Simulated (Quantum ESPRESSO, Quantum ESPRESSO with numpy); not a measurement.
```
BN (2H polytype, cell built by hand): band edges, effective masses and transport
1.0
     2.54222    0.00000    0.00000
    -1.27111    2.20163    0.00000
     0.00000    0.00000    4.20523
B N
2 2
Direct
  0.33333 0.66667 0.00027
  0.66667 0.33333 0.50027
  0.33333 0.66667 0.37473
  0.66667 0.33333 0.87473
# method: DFT PBEsol, scalar-relativistic, plane waves, GBRV ultrasoft pseudopotentials
# program: Quantum ESPRESSO 7.5 and Quantum ESPRESSO with numpy post-processing
# settings of one run: cutoff 45 Ry, 9×9×6 k-mesh, fixed occupations, SCF threshold 1.00e-11 Ry
# cost: 6 runs, 33 s in all on 4 MPI ranks of Arm Neoverse V1, shared host (the runs of this entry)
# notes: Semilocal functionals usually give gaps that are too small, and light masses that are too light along with them. The cell was built by hand with ideal stacking and relaxed free-standing, without a substrate.
# gap: 4.949 eV, indirect
# valence-band maximum: Γ
# conduction-band minimum: K
# electron masses (mₑ): 0.3, 0.499, 0.499
# electron valleys: 2
# hole masses along [100], from the top branch down (mₑ): 1.34, 0.356
# hole masses along [001], from the top branch down (mₑ): 1.27, 1.27
# Seebeck coefficient at 300 K, n-type 1e19 cm⁻³ (x, y, z): -250, -250, -248 µV/K
# Seebeck coefficient at 300 K, p-type 1e19 cm⁻³ (x, y, z): 350, 350, 350 µV/K
```

[Launcher and loader lines and one remark on files are left out of these logs.]

[Logs are printed without paths, hosts, clocks, repeated set-up lines and the standing remarks that a program may print on its own settings, such as how far it seeks lower states.]

[Hosts, paths, dates, database ids (printed as entryN), source tags and the programs' standing remarks are cut or masked in the printed files.]
